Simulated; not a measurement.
**Ga1-xInxAs: energy of mixing**

What does it cost to mix the two end members?

Calculated with an electronic-structure code, r2SCAN, PAW files of the set soft_1, cutoff 600 eV, Fermi–Dirac smearing 0.02 eV, k-mesh 4×4×4, no spin polarisation, no spin-orbit coupling.

Each composition is one ordered cell of the zinc blende structure with 8 sites to fill (x is the share of In on the Ga sites), chosen so that its near-neighbour pairs are as close to random as the cell allows, with cell and atoms relaxed. The cell at x = 0.125: a = 8.0940 Å, b = 8.0940 Å, c = 8.0940 Å, α = 60.00°, β = 60.00°, γ = 60.00°.

```csv
atom,x,y,z
In,0.0000,0.0000,0.0000
As,0.3750,0.3750,0.3750
As,0.3750,0.3750,0.8750
As,0.3750,0.8750,0.3750
As,0.3896,0.8701,0.8701
As,0.8750,0.3750,0.3750
As,0.8701,0.3896,0.8701
As,0.8701,0.8701,0.3896
As,0.8701,0.8701,0.8701
Ga,0.9999,0.9999,0.5001
Ga,0.9999,0.5001,0.9999
Ga,0.9999,0.5001,0.5001
Ga,0.5001,0.9999,0.9999
Ga,0.5001,0.9999,0.5001
Ga,0.5001,0.5001,0.9999
Ga,0.5000,0.5000,0.5000
```

```csv
x,formula,space group,mixing energy for each mixed site (meV)
0,GaAs,F-43m,0.0
0.125,InGa7As8,F-43m,29.7
0.375,In3Ga5As8,R3m,62.6
0.5,InGaAs2,Ima2,58.7
0.625,In5Ga3As8,R3m,59.1
0.75,In3GaAs4,Amm2,43.7
0.875,In7GaAs8,F-43m,23.8
1,InAs,F-43m,0.0
```

**Question.** Fit the trend and give the value at x = 0.25, a row left out above.

The law is y = (1 − x) y0 + x y1 − b x(1 − x). With w = x(1 − x) and δ the distance of each inner row from the straight line, b = −Σδw/Σw².

```
    x       w     δ
0.125  0.1094  29.7
0.375  0.2344  62.6
  0.5  0.2500  58.7
0.625  0.2344  59.1
 0.75  0.1875  43.7
0.875  0.1094  23.8
```

Σδw = 57.24 and Σw² = 0.2314, so b = −247 meV. At x = 0.25 the law gives 46.4 meV. The run itself gives 50.0 meV, so the estimate misses by 3.6 meV; the fitted rows themselves lie up to 4.6 meV off the law.

The interaction parameter of a regular solution is Ω = −b = 247 meV for each mixed site. It is positive, and Ω/2k_B = 1435 K is the top of the miscibility gap in that model, a rough figure that leaves out vibrations, ordering and substrate strain.

One small ordered cell stands for each composition, so a random alloy may differ.

Measured cost of this study's runs, whether or not they are used above (cell relaxation and bands, r2SCAN, 16 atoms, k-mesh 4×4×4, cutoff 600 eV), on shared hosts:

| formula | hardware | wall time |
| --- | --- | --- |
| GaAs | 4 threads of Arm Neoverse V1 | 3.6 min |
| InGa7As8 | 4 threads of Intel Xeon Platinum 8259CL at 2.50GHz (Skylake/Cascade Lake) | 3.6 min |
| InGa3As4 | 4 threads of Arm Neoverse V1 | 12 min |
| In3Ga5As8 | 4 threads of Arm Neoverse V2 | 6.4 min |
| InGaAs2 | 4 threads of Intel Xeon 6975P-C (Granite Rapids) | 5 min |
| In5Ga3As8 | 4 threads of Arm Neoverse V1 | 10 min |
| In3GaAs4 | 4 threads of Arm Neoverse V1 | 11 min |
| In7GaAs8 | 4 threads of Arm Neoverse V2 | 4.5 min |
| InAs | 4 threads of Arm Neoverse N1 | 7.4 min |

[Logs are printed without paths, hosts, clocks, repeated set-up lines and the standing remarks that a program may print on its own settings, such as how far it seeks lower states.]
